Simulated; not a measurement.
# 1 ML Cr on Nb(001), 2 substrate layers: parallel and opposed starts

Does 1 ML Cr on Nb(001), 2 substrate layers prefer parallel or opposed moments?

Calculated with an electronic-structure code; LDA; plane-wave spin-polarised DFT, collinear, PAW, self-consistent single point; PAW set soft_1.

Report form: the programs' logs are mostly left out.

## 1. Set-up

The cell holds 3 atoms: 2 Nb and 1 Cr. Cell: a = 3.328 Å, b = 3.328 Å, c = 17.030 Å, α = 90.0°, β = 90.0°, γ = 90.0°. pseudomorphic film on a typed substrate lattice, hard-sphere layer spacings, unrelaxed, 14 A of vacuum. Vacuum lies along c.

## 2. Run 1 (ferro +)

A self-consistent run from these starting moments shows which magnetic state they lead to.

All moments start parallel, the simplest order.

Input file input.yaml:

```yaml
crystal:
  lattice:
    - [3.3279, 0.0, 0.0]
    - [0.0, 3.3279, 0.0]
    - [0.0, 0.0, 17.030152]
  atoms:
    - { symbol: Nb, position: [0.0, 0.0, 0.411036] }
    - { symbol: Nb, position: [0.5, 0.5, 0.508742] }
    - { symbol: Cr, position: [0.0, 0.0, 0.588964], spin: 2.5 }
magnetization:
  spin_polarized: true
kpoints:
  mp_grid: { grid: [10, 10, 1] }
hamiltonian:
  xc: lda
  pseudopotentials: { kind: paw, paw: { folder: soft_1 }, xc_functional: pbe }
scf:
  occupations: { method: fermi_dirac, width: 0.1 }
  lower_state_search: "off"
checkpoint:
  write: ground.run
  compress: false
  write_wavefunctions: false
  write_every: 100000
```

Launch:

```console
dft run input.yaml --threads 4 --pin off --max-ram 8192MiB --backend cpu --events-out ev --progress --plain --runs-dir out
```

Run time: 10 s. Hardware: 4 threads of Arm Neoverse V2, shared host; peak memory 0.45 GiB.

Site moment by atom:

```csv
atom,site moment (μB)
Nb1,-0.20
Nb2,-0.34
Cr3,2.52
```

The run ends ferromagnetic, with moments up to 2.52 μB.

## 3. Order 2, typed as antiferro q=(1/2,1/2,0) +−

Wavevectors q are in fractions of the reciprocal vectors of the first cell as typed.

Now an order with opposed moments, at the same cutoff and smearing.

This order needs a doubled cell of 6 atoms.

input.yaml, the sections that differ from step 2:

```yaml
crystal:
  lattice:
    - [6.6558, 0.0, 0.0]
    - [3.3279, 3.3279, 0.0]
    - [0.0, 0.0, 17.030152]
  atoms:
    - { symbol: Nb, position: [0.0, 0.0, 0.411036] }
    - { symbol: Nb, position: [0.5, 0.0, 0.411036] }
    - { symbol: Nb, position: [0.0, 0.5, 0.508742] }
    - { symbol: Nb, position: [0.5, 0.5, 0.508742] }
    - { symbol: Cr, position: [0.0, 0.0, 0.588964], spin: 2.5 }
    - { symbol: Cr, position: [0.5, 0.0, 0.588964], spin: -2.5 }
kpoints:
  mp_grid: { grid: [5, 10, 1] }
# magnetization, hamiltonian, scf, checkpoint: as in step 2
```

The job ended after 19 s (4 threads; peak memory 0.86 GiB).

Site moment by atom:

```csv
atom,site moment (μB)
Nb1,-0.17
Nb2,0.17
Nb3,0.00
Nb4,0.00
Cr5,2.47
Cr6,-2.47
```

The run ends antiferromagnetic, with moments up to 2.47 μB, 40.3 meV an atom above the first run in free energy.

## 4. Start 3: antiferro q=(0,1/2,0) +−

The density is converged from the given moments; the state reached depends on that start.

This order needs a doubled cell of 6 atoms.

This run holds the same structure in another cell (a 6.656 → 3.328 Å, b 4.706 → 6.656 Å, γ 45.0 → 90.0°).

input.yaml, the sections that differ from step 3:

```yaml
crystal:
  lattice:
    - [3.3279, 0.0, 0.0]
    - [0.0, 6.6558, 0.0]
    - [0.0, 0.0, 17.030152]
  atoms:
    - { symbol: Nb, position: [0.0, 0.0, 0.411036] }
    - { symbol: Nb, position: [0.0, 0.5, 0.411036] }
    - { symbol: Nb, position: [0.5, 0.25, 0.508742] }
    - { symbol: Nb, position: [0.5, 0.75, 0.508742] }
    - { symbol: Cr, position: [0.0, 0.0, 0.588964], spin: 2.5 }
    - { symbol: Cr, position: [0.0, 0.5, 0.588964], spin: -2.5 }
kpoints:
  mp_grid: { grid: [10, 5, 1] }
# magnetization, hamiltonian, scf, checkpoint: as in step 3
```

Elapsed: 38 s, on 4 threads; peak memory 0.88 GiB.

Site moment by atom:

```csv
atom,site moment (μB)
Nb1,-0.26
Nb2,0.26
Nb3,0.00
Nb4,0.00
Cr5,2.55
Cr6,-2.55
```

The run ends antiferromagnetic, with moments up to 2.55 μB, 10.2 meV an atom above the first run in free energy.

## 5. The states side by side

Lowest of the starts tried; no proof of the ground state. Ranking, by row:

```csv
typed order,final state,order kept,energy over the lowest (meV an atom),energy (meV a magnetic atom),largest moment (μB),net moment (μB a cell),atoms
ferro +,ferromagnetic,yes,0,0,2.519,2.1,3
"antiferro q=(0,1/2,0) +-",antiferromagnetic,yes,10.23,30.68,2.547,0,6
"antiferro q=(1/2,1/2,0) +-",antiferromagnetic,yes,40.28,120.8,2.47,0,6
```

## 6. Against a Heisenberg model

Couplings from a run on the lowest state (constrained moments), for some of the shells:

```csv
pair,distance (Å),mean J (meV),range within the shell (meV)
Cr–Cr,3.33,9.62,0
Cr–Cr,4.71,-4.28,0
```

With E = −Σ J e·e over ordered pairs, summed pair by pair out to 6.66 Å, the orders cost (meV a magnetic atom):

```csv
typed order,self-consistent,from the couplings
ferro +,0.0,0.0
"antiferro q=(0,1/2,0) +-",30.7,4.3
"antiferro q=(1/2,1/2,0) +-",120.8,77.0
```

## 7. Outcome

```json
{"lowest state found": "ferromagnetic (typed ferro +)", "largest site moment in that state": "2.52 μB", "net moment a cell in that state": "2.1 μB", "next state": "antiferromagnetic, 30.7 meV a magnetic atom higher"}
```

**Reading.** Of the runs that finished, the ferromagnetic state from the start «ferro +» lies lowest, with moments up to 2.52 μB, 31 meV a magnetic atom below the next, an antiferromagnetic state. The moments on Cr change by no more than 3 % between the orders, so they keep their size. The couplings rank the orders as the self-consistent runs do; the largest miss is 43.8 meV, on an order at 121 meV.

To bear in mind: Only free energies at a smearing of 0.1 eV are compared; with states at the Fermi level the differences shift at zero width. Only the starts of this study were tried; further patterns, canted and longer-period orders are not in the ranking. The self-consistent state leaves out spin–orbit coupling, though moments sit on 4d or 5d atoms. The program's own search for lower states was off in the run that this rests on.

[Logs and program files are shortened in this print: banners, set-up blocks, solver, clock and traceback lines can be left out without a mark of their own.]

[Logs are printed without paths, hosts, clocks, repeated set-up lines and the standing remarks that a program may print on its own settings, such as how far it seeks lower states.]

[Hosts, paths, dates, database ids (printed as entryN), source tags and the programs' standing remarks are cut or masked in the printed files.]

[Where a cell is said to come from a database of computed structures, the database is the Materials Project.]
